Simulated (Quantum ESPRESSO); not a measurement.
## ZnH2 (invented, CdI2 type): deformation potentials from strained cells

Wanted: volume and shear deformation potentials of ZnH2 (invented, CdI2 type), with elastic constants from the same runs. The cell was relaxed beforehand at this level; its volume lies 35.0 % under that of the starting entry.

Calculated with Quantum ESPRESSO 7.5; DFT PBEsol, scalar-relativistic, plane waves, GBRV ultrasoft pseudopotentials.

### 1. Set-up

It takes space group P-3m1 (No. 164, trigonal). Conventional cell: a = 2.739 Å, b = 2.739 Å, c = 4.262 Å, α = 90.00°, β = 90.00°, γ = 120.00°. Zn has 6 H at 1.86 Å nearest. Nearest to H lie 3 Zn at 1.86 Å. Farther neighbours are not listed.

### 2. Ground state

The self-consistent density of the unstrained cell, on which its band runs build.

Contents of scf.in:

```
 &control
    calculation='scf',
    prefix='x',
    outdir='./tmp',
    pseudo_dir='./pseudo',
    tprnfor=.true.,
    tstress=.true.,
 /
 &system
    ibrav=0,
    nat=3,
    ntyp=2,
    ecutwfc=45.0,
    ecutrho=270.0,
    occupations='fixed',
    nbnd=13,
 /
 &electrons
    conv_thr=1.0d-12,
    mixing_beta=0.7,
    electron_maxstep=100,
 /
ATOMIC_SPECIES
 Zn     65.3800  Zn.upf
 H       1.0080  H.upf
CELL_PARAMETERS angstrom
     2.738822204    0.000000000    0.000000000
    -1.369411102    2.371889605    0.000000000
     0.000000000    0.000000000    4.262202434
ATOMIC_POSITIONS crystal
 Zn     0.000000000   0.000000000   0.000000000
 H      0.333333333   0.666666667   0.231082425
 H      0.666666667   0.333333333   0.768917575
K_POINTS automatic
 9 9 6 0 0 0
```

On the command line:

```
$ OMP_NUM_THREADS=1 mpirun -n 4 pw.x -nk 4 -in scf.in > scf.out
```

The log of the run:

```text
Program PWSCF v.7.5

     This program is part of the open-source Quantum ESPRESSO suite
     for quantum simulation of materials; please cite
         "P. Giannozzi et al., J. Phys.:Condens. Matter 21 395502 (2009);
         "P. Giannozzi et al., J. Phys.:Condens. Matter 29 465901 (2017);
         "P. Giannozzi et al., J. Chem. Phys. 152 154105 (2020);
     in publications or presentations arising from this work. More details at

     Message from routine setup:
[...]
Total force =     0.000029     Total SCF correction =     0.000000

     Computing stress (Cartesian axis) and pressure

          total   stress  (Ry/bohr**3)                   (kbar)     P=       -3.56
  -0.00002525   0.00000000  -0.00000000           -3.71        0.00       -0.00
   0.00000000  -0.00002525  -0.00000000            0.00       -3.71       -0.00
  -0.00000000  -0.00000000  -0.00002220           -0.00       -0.00       -3.27

     Writing all to output data dir ./tmp/x.save/ :
     XML data file, charge density, pseudopotentials, collected wavefunctions

   JOB DONE.
[key lines of the parts left out:]
!    total energy              =    -463.48188970 Ry
convergence has been achieved in  11 iterations
```

Run time: 4.8 s. Hardware: 4 MPI ranks of Arm Neoverse V1, shared host; peak memory 0.08 GiB; 19 s of CPU time.

This step gave:

* free energy: -6305.9924 eV
* energy per atom: -2101.9975 eV
* volume per atom: 9.229 Å³
* pressure: -0.3563 GPa
* gap on the ground-state mesh: 1.725 eV

At this level the gap is 1.72 eV on the k-mesh of the self-consistent run, which can miss the band edges.

### 3. Effective masses

The curvature is taken from levels at small steps around each extremum, in 13 directions and at two step lengths.

Contents of bands.in:

```
 &control
  verbosity = 'high'
    calculation='bands',
    prefix='x',
    outdir='./tmp',
    pseudo_dir='./pseudo',
 /
 &system
  nbnd = 20
    ibrav=0,
    nat=3,
    ntyp=2,
    ecutwfc=45.0,
    ecutrho=270.0,
    occupations='fixed',
 /
 &electrons
  diago_full_acc = .true.
  diago_thr_init = 1.0d-9
    conv_thr=1.0d-12,
    mixing_beta=0.7,
    electron_maxstep=100,
 /
ATOMIC_SPECIES
 Zn     65.3800  Zn.upf
 H       1.0080  H.upf
CELL_PARAMETERS angstrom
     2.738822204    0.000000000    0.000000000
    -1.369411102    2.371889605    0.000000000
     0.000000000    0.000000000    4.262202434
ATOMIC_POSITIONS crystal
 Zn     0.000000000   0.000000000   0.000000000
 H      0.333333333   0.666666667   0.231082425
 H      0.666666667   0.333333333   0.768917575
K_POINTS crystal
 159
   0.333333333  0.333333333  0.000000000 1
   0.350769217  0.324615392  0.000000000 1
   0.333333333  0.348433252  0.000000000 1
   0.333333333  0.333333333  0.027134023 1
   0.345662365  0.337846072  0.000000000 1
   0.345662365  0.316491563  0.000000000 1
   0.345662365  0.327168818  0.019186652 1
   0.345662365  0.327168818 -0.019186652 1
      [... 151 more points cut here ...]
```

On the command line:

```
$ OMP_NUM_THREADS=1 mpirun -n 4 pw.x -nk 4 -in bands.in > bands.out
```

The log of the run:

```text
[banner, memory and clock lines left out]
Program PWSCF v.7.5

     Atomic positions and unit cell read from directory:
     ./tmp/x.save/

     Message from routine setup:
     using ibrav=0 with symmetry is DISCOURAGED, use correct ibrav instead

     G-vector sticks info

     bravais-lattice index     =            0
     lattice parameter (alat)  =       5.1756  a.u.
     unit-cell volume          =     186.8482 (a.u.)^3
     number of atoms/cell      =            3
     number of atomic types    =            2
     number of electrons       =        22.00
[...]
18.0595  19.9364  31.7781  32.4258

          k = 0.3333 0.5948 0.0000 (   954 PWs)   bands (ev):

[...]
18.0365  19.9408  31.7257  32.4881

          k = 0.3333 0.5774 0.0174 (   954 PWs)   bands (ev):

[...]
17.8799  19.9354  32.1675  32.1675

     [... levels at further points cut ...]
          k = 0.2549 0.3865-0.0201 (   952 PWs)   bands (ev):

  -119.3538 -73.6869 -73.6827 -73.6785  -1.6190  -1.3241  -0.9165  -0.6049
    -0.4435   0.8430   5.8011   9.9214  11.4923  13.2429  16.3928  17.8547
    21.2110  22.8329  27.3264  30.5824

     XML data file, pseudopotentials, collected wavefunctions
```

Run time: 5 s. Hardware: 4 MPI ranks; peak memory 0.08 GiB; 19 s of CPU time.

This step gave:

```yaml
gap: 1.686 eV
least_direct_gap_at_the_extrema: 3.163 eV
```

Principal masses from central differences at 0.008 and 0.03 1/Å; none where several bands meet, where no mass tensor could be fitted or where the gap at the point is too small for a parabola; 0.04 and 0.08 1/Å away from Γ, extrapolated to zero step, since the plane-wave count jumps with k. Band extrema:

| band | point | k1 | k2 | k3 | valleys in the zone | degeneracy | E - E_VBM (eV) | direct gap there (eV) | m1 (m_e) | m2 (m_e) | m3 (m_e) | DOS mass of one valley (m_e) | conductivity mass (m_e) | non-parabolicity (1/eV) |
| --- | --- | --- | --- | --- | --- | --- | --- | --- | --- | --- | --- | --- | --- | --- |
| conduction | K | 0.3333 | 0.3333 | 0 | 2 | 1 | 1.686 | 3.374 | 0.214 | 0.214 | 1.54 | 0.414 | 0.301 | - |
| conduction | (0,0.44,-0.42) | 0 | 0.4405 | -0.418 | 6 | 1 | 2.258 | 3.163 | 0.132 | 0.758 | 1.11 | 0.481 | 0.306 | - |
| valence | Γ-K 0.70 | 0.2348 | 0.2348 | 0 | 6 | 1 | 0 | 3.985 | 0.32 | 0.569 | 1.14 | 0.593 | 0.521 | - |

The refined gap is 1.686 eV, 39 meV under the value on the ground-state mesh, which misses an extremum.

### 4. Ground state of the strained cell: uniform, +1 %

Uniform scaling of the cell gives the volume potentials and the stiffness against it.

The cell differs from the one that the last finished run ended in (a 2.739 → 2.766 Å, b 2.739 → 2.766 Å, c 4.262 → 4.305 Å).

Contents of relax.in:

```
 &control
    calculation='relax',
    prefix='x',
    outdir='./tmp',
    pseudo_dir='./pseudo',
    tprnfor=.true.,
    tstress=.true.,
    forc_conv_thr=1.5d-04,
    etot_conv_thr=1.0d-06,
    nstep=40,
 /
 &system
    ibrav=0,
    nat=3,
    ntyp=2,
    ecutwfc=45.0,
    ecutrho=270.0,
    occupations='fixed',
    nbnd=13,
 /
 &electrons
    conv_thr=1.0d-10,
    mixing_beta=0.7,
    electron_maxstep=100,
 /
 &ions
 /
ATOMIC_SPECIES
 Zn     65.3800  Zn.upf
 H       1.0080  H.upf
CELL_PARAMETERS angstrom
     2.766210426    0.000000000    0.000000000
    -1.383105213    2.395608501    0.000000000
     0.000000000    0.000000000    4.304824458
ATOMIC_POSITIONS crystal
 Zn     0.000000000   0.000000000   0.000000000
 H      0.333333333   0.666666667   0.231082425
 H      0.666666667   0.333333333   0.768917575
K_POINTS automatic
 9 9 4 0 0 0
```

On the command line:

```
$ OMP_NUM_THREADS=1 mpirun -n 4 pw.x -nk 4 -in relax.in > relax.out
```

The log of the run:

```text
[banner, memory and clock lines left out]
Program PWSCF v.7.5

     Message from routine setup:
     using ibrav=0 with symmetry is DISCOURAGED, use correct ibrav instead

     G-vector sticks info

     bravais-lattice index     =            0
     lattice parameter (alat)  =       5.2274  a.u.
     unit-cell volume          =     192.5099 (a.u.)^3
     number of atoms/cell      =            3
     number of atomic types    =            2
     number of electrons       =        22.00
[...]
bfgs converged in   7 scf cycles and   6 bfgs steps
     (criteria: energy <  1.0E-06 Ry, force <  1.5E-04 Ry/Bohr)

     End of BFGS Geometry Optimization

     Final energy             =    -463.4816591675 Ry

     File ./tmp/x.bfgs deleted, as requested
Begin final coordinates

ATOMIC_POSITIONS (crystal)
[...]
H                0.3333333330        0.6666666670        0.2258252213
H                0.6666666670        0.3333333330        0.7741747787
End final coordinates

     XML data file, charge density, pseudopotentials, collected wavefunctions
[key lines of the parts left out:]
!    total energy              =    -463.48165917 Ry
convergence has been achieved in   7 iterations
```

Elapsed: 14 s, on 4 MPI ranks; peak memory 0.15 GiB; 55 s of CPU time.

Relaxation path:

| step | energy less that of the first step (eV) | largest force (eV/Å) |
| --- | --- | --- |
| 1 | 0.0000 | 0.1050 |
| 2 | -0.0004 | 0.0951 |
| 3 | -0.0009 | 0.0841 |
| 4 | -0.0014 | 0.0677 |
| 5 | -0.0020 | 0.0428 |
| 6 | -0.0024 | 0.0054 |
| 7 | -0.0024 | 0.0000 |

The atoms that moved most (Å):

| atom | dx | dy | dz | length |
| --- | --- | --- | --- | --- |
| H3 | 0.000 | 0.000 | 0.023 | 0.023 |
| H2 | 0.000 | 0.000 | -0.023 | 0.023 |

Final coordinates:

```
Zn H
1.0
     2.76621    0.00000    0.00000
    -1.38311    2.39561    0.00000
     0.00000    0.00000    4.30482
Zn H
1 2
Direct
  0.00000 0.00000 0.00000
  0.33333 0.66667 0.22583
  0.66667 0.33333 0.77417
```

A gap read on the k-mesh alone can miss the band edges.

The relaxation ends 0.8 meV an atom lower, with a largest force of 2.1e-5 eV/Å.

### 5. Strained cell: uniform, +1 %

The levels at the band extrema in this cell.

Contents of bands.in:

```
 &control
  verbosity = 'high'
    calculation='bands',
    prefix='x',
    outdir='./tmp',
    pseudo_dir='./pseudo',
 /
 &system
  nbnd = 17
    ibrav=0,
    nat=3,
    ntyp=2,
    ecutwfc=45.0,
    ecutrho=270.0,
    occupations='fixed',
 /
 &electrons
  diago_full_acc = .true.
  diago_thr_init = 1.0d-9
    conv_thr=1.0d-10,
    mixing_beta=0.7,
    electron_maxstep=100,
 /
 ATOMIC_SPECIES
 Zn     65.3800  Zn.upf
 H       1.0080  H.upf
CELL_PARAMETERS angstrom
     2.766210426    0.000000000    0.000000000
    -1.383105213    2.395608501    0.000000000
     0.000000000    0.000000000    4.304824458
ATOMIC_POSITIONS crystal
 Zn     0.000000000   0.000000000   0.000000000
 H      0.333333333   0.666666667   0.225825221
 H      0.666666667   0.333333333   0.774174779
K_POINTS crystal
 7
   0.333333333  0.333333333  0.000000000 1
  -0.440545954  0.440545954  0.418046812 1
   0.000000000 -0.440545954  0.418046812 1
  -0.440545954  0.000000000 -0.418046812 1
  -0.469560275  0.234780138  0.000000000 1
  -0.234780138 -0.234780138  0.000000000 1
  -0.234780138  0.469560275  0.000000000 1
```

On the command line:

```
$ OMP_NUM_THREADS=1 mpirun -n 4 pw.x -nk 4 -in bands.in > bands.out
```

The log of the run:

```text
[banner, memory and clock lines left out]
Program PWSCF v.7.5

     Atomic positions and unit cell read from directory:
     ./tmp/x.save/

     Message from routine setup:
     using ibrav=0 with symmetry is DISCOURAGED, use correct ibrav instead

     G-vector sticks info

     bravais-lattice index     =            0
     lattice parameter (alat)  =       5.2274  a.u.
     unit-cell volume          =     192.5099 (a.u.)^3
     number of atoms/cell      =            3
     number of atomic types    =            2
     number of electrons       =        22.00
[...]
k =-0.4405 0.2543 0.2686 (   980 PWs)   bands (ev):

  -119.6528 -73.9865 -73.9852 -73.9737  -2.2851  -1.4268  -0.8103  -0.7219
[...]
21.2251

          k = 0.0000-0.5087 0.2686 (   980 PWs)   bands (ev):

[...]
21.2251

          k =-0.4405-0.2543-0.2686 (   980 PWs)   bands (ev):

[...]
21.2251

     [... levels at further points cut ...]
          k =-0.2348 0.4067 0.0000 (   978 PWs)   bands (ev):

  -119.6528 -73.9852 -73.9834 -73.9764  -1.8313  -1.6290  -1.1876  -0.9115
    -0.7421   0.6366   5.4707   9.3539  10.9970  13.0196  15.9647  17.0369
    20.7614

     XML data file, pseudopotentials, collected wavefunctions
```

Elapsed: 1 s, on 4 MPI ranks; peak memory 0.15 GiB.

From the highest filled level of the list; bands 1 to 11 are filled. Levels at the listed points:

| k1 | k2 | k3 | band 9 (eV) | band 10 (eV) | band 11 (eV) | band 12 (eV) | band 13 (eV) | band 14 (eV) |
| --- | --- | --- | --- | --- | --- | --- | --- | --- |
| 0.3333 | 0.3333 | 0 | -6.228 | -1.672 | -1.672 | 1.623 | 7.529 | 7.529 |
| -0.4405 | 0.4405 | 0.418 | -5.946 | -4.691 | -0.8968 | 2.306 | 4.255 | 11.12 |
| 0 | -0.4405 | 0.418 | -5.946 | -4.691 | -0.8968 | 2.306 | 4.255 | 11.12 |
| -0.4405 | 0 | -0.418 | -5.946 | -4.691 | -0.8968 | 2.306 | 4.255 | 11.12 |
| -0.4696 | 0.2348 | 0 | -6.213 | -4.834 | 0 | 3.883 | 5.526 | 7.549 |
| -0.2348 | -0.2348 | 0 | -6.213 | -4.834 | 0 | 3.883 | 5.526 | 7.549 |
| -0.2348 | 0.4696 | 0 | -6.213 | -4.834 | 0 | 3.883 | 5.526 | 7.549 |

### 6. Ground state of the strained cell: uniform, -1 %

The opposite sign, so that central differences cancel the even orders.

The cell differs from the one that the last finished run ended in (a 2.766 → 2.711 Å, b 2.766 → 2.711 Å, c 4.305 → 4.220 Å).

Changes to relax.in since step 4:

```diff
@@ -31,5 +31,5 @@
 CELL_PARAMETERS angstrom
-     2.766210426    0.000000000    0.000000000
-    -1.383105213    2.395608501    0.000000000
-     0.000000000    0.000000000    4.304824458
+     2.711433982    0.000000000    0.000000000
+    -1.355716991    2.348170709    0.000000000
+     0.000000000    0.000000000    4.219580410
 ATOMIC_POSITIONS crystal
```

On the command line:

```
$ OMP_NUM_THREADS=1 mpirun -n 4 pw.x -nk 4 -in relax.in > relax.out
```

The log of the run:

```text
[banner, memory and clock lines left out]
Program PWSCF v.7.5

     Message from routine setup:
     using ibrav=0 with symmetry is DISCOURAGED, use correct ibrav instead

     G-vector sticks info

     bravais-lattice index     =            0
     lattice parameter (alat)  =       5.1239  a.u.
     unit-cell volume          =     181.2986 (a.u.)^3
     number of atoms/cell      =            3
     number of atomic types    =            2
     number of electrons       =        22.00
[...]
bfgs converged in   7 scf cycles and   6 bfgs steps
     (criteria: energy <  1.0E-06 Ry, force <  1.5E-04 Ry/Bohr)

     End of BFGS Geometry Optimization

     Final energy             =    -463.4815510765 Ry

     File ./tmp/x.bfgs deleted, as requested
Begin final coordinates

ATOMIC_POSITIONS (crystal)
[...]
H                0.3333333330        0.6666666670        0.2363910411
H                0.6666666670        0.3333333330        0.7636089589
End final coordinates

     XML data file, charge density, pseudopotentials, collected wavefunctions
[key lines of the parts left out:]
!    total energy              =    -463.48155108 Ry
convergence has been achieved in   4 iterations
```

Elapsed: 13 s, on 4 MPI ranks; peak memory 0.15 GiB.

Step by step:

| step | energy less that of the first step (eV) | largest force (eV/Å) |
| --- | --- | --- |
| 1 | 0.0000 | 0.1121 |
| 2 | -0.0005 | 0.1004 |
| 3 | -0.0010 | 0.0876 |
| 4 | -0.0016 | 0.0685 |
| 5 | -0.0022 | 0.0400 |
| 6 | -0.0025 | 0.0003 |
| 7 | -0.0025 | 0.0000 |

The atoms that moved most (Å):

| atom | dx | dy | dz | length |
| --- | --- | --- | --- | --- |
| H3 | 0.000 | 0.000 | -0.022 | 0.022 |
| H2 | 0.000 | 0.000 | 0.022 | 0.022 |

The relaxed structure:

```xyz
3
Lattice="2.7114 0.0000 0.0000 -1.3557 2.3482 0.0000 0.0000 0.0000 4.2196" Properties=species:S:1:pos:R:3 pbc="T T T"
Zn    0.0000    0.0000    0.0000
H     0.0000    1.5654    0.9975
H     1.3557    0.7827    3.2221
```

From the first step to the last the energy fell by 0.003 eV, and the largest move was 0.022 Å (H3 and 1 other atom alike).

### 7. Strained cell: uniform, -1 %

Changes to bands.in since step 5:

```diff
@@ -27,9 +27,9 @@
 CELL_PARAMETERS angstrom
-     2.766210426    0.000000000    0.000000000
-    -1.383105213    2.395608501    0.000000000
-     0.000000000    0.000000000    4.304824458
+     2.711433982    0.000000000    0.000000000
+    -1.355716991    2.348170709    0.000000000
+     0.000000000    0.000000000    4.219580410
 ATOMIC_POSITIONS crystal
  Zn     0.000000000   0.000000000   0.000000000
- H      0.333333333   0.666666667   0.225825221
- H      0.666666667   0.333333333   0.774174779
+ H      0.333333333   0.666666667   0.236391041
+ H      0.666666667   0.333333333   0.763608959
 K_POINTS crystal
```

On the command line:

```
$ OMP_NUM_THREADS=1 mpirun -n 4 pw.x -nk 4 -in bands.in > bands.out
```

The log of the run:

```text
[banner, memory and clock lines left out]
Program PWSCF v.7.5

     Atomic positions and unit cell read from directory:
     ./tmp/x.save/

     Message from routine setup:
     using ibrav=0 with symmetry is DISCOURAGED, use correct ibrav instead

     G-vector sticks info

     bravais-lattice index     =            0
     lattice parameter (alat)  =       5.1239  a.u.
     unit-cell volume          =     181.2986 (a.u.)^3
     number of atoms/cell      =            3
     number of atomic types    =            2
     number of electrons       =        22.00
[...]
k =-0.4405 0.2543 0.2686 (   916 PWs)   bands (ev):

  -119.0432 -73.3832 -73.3684 -73.3664  -1.7779  -0.8991  -0.1870  -0.0955
[...]
22.3786

          k = 0.0000-0.5087 0.2686 (   916 PWs)   bands (ev):

[...]
22.3786

          k =-0.4405-0.2543-0.2686 (   916 PWs)   bands (ev):

[...]
22.3786

     [... levels at further points cut ...]
          k =-0.2348 0.4067 0.0000 (   927 PWs)   bands (ev):

  -119.0433 -73.3792 -73.3700 -73.3686  -1.2890  -1.0911  -0.6252  -0.3069
    -0.1334   1.2623   6.2301  10.3172  11.8183  13.5819  16.9801  18.0928
    21.6930

     XML data file, pseudopotentials, collected wavefunctions
```

Run time: 1 s. Hardware: 4 MPI ranks; peak memory 0.15 GiB; 3.8 s of CPU time.

From the highest filled level of the list; bands 1 to 11 are filled. Levels at the listed points:

| k1 | k2 | k3 | band 9 (eV) | band 10 (eV) | band 11 (eV) | band 12 (eV) | band 13 (eV) | band 14 (eV) |
| --- | --- | --- | --- | --- | --- | --- | --- | --- |
| 0.3333 | 0.3333 | 0 | -6.366 | -1.707 | -1.707 | 1.747 | 7.545 | 7.545 |
| -0.4405 | 0.4405 | 0.418 | -6.05 | -4.831 | -0.9183 | 2.21 | 4.126 | 11.57 |
| 0 | -0.4405 | 0.418 | -6.05 | -4.831 | -0.9183 | 2.21 | 4.126 | 11.57 |
| -0.4405 | 0 | -0.418 | -6.05 | -4.831 | -0.9183 | 2.21 | 4.126 | 11.57 |
| -0.4696 | 0.2348 | 0 | -6.364 | -4.968 | 0 | 4.087 | 5.588 | 7.352 |
| -0.2348 | -0.2348 | 0 | -6.364 | -4.968 | 0 | 4.087 | 5.588 | 7.352 |
| -0.2348 | 0.4696 | 0 | -6.364 | -4.968 | 0 | 4.087 | 5.588 | 7.352 |

[end of part 1 of 3]

[Launcher and loader lines and one remark on files are left out of these logs.]

[Logs are printed without paths, hosts, clocks, repeated set-up lines and the standing remarks that a program may print on its own settings, such as how far it seeks lower states.]

[Hosts, paths, dates, database ids (printed as entryN), source tags and the programs' standing remarks are cut or masked in the printed files.]
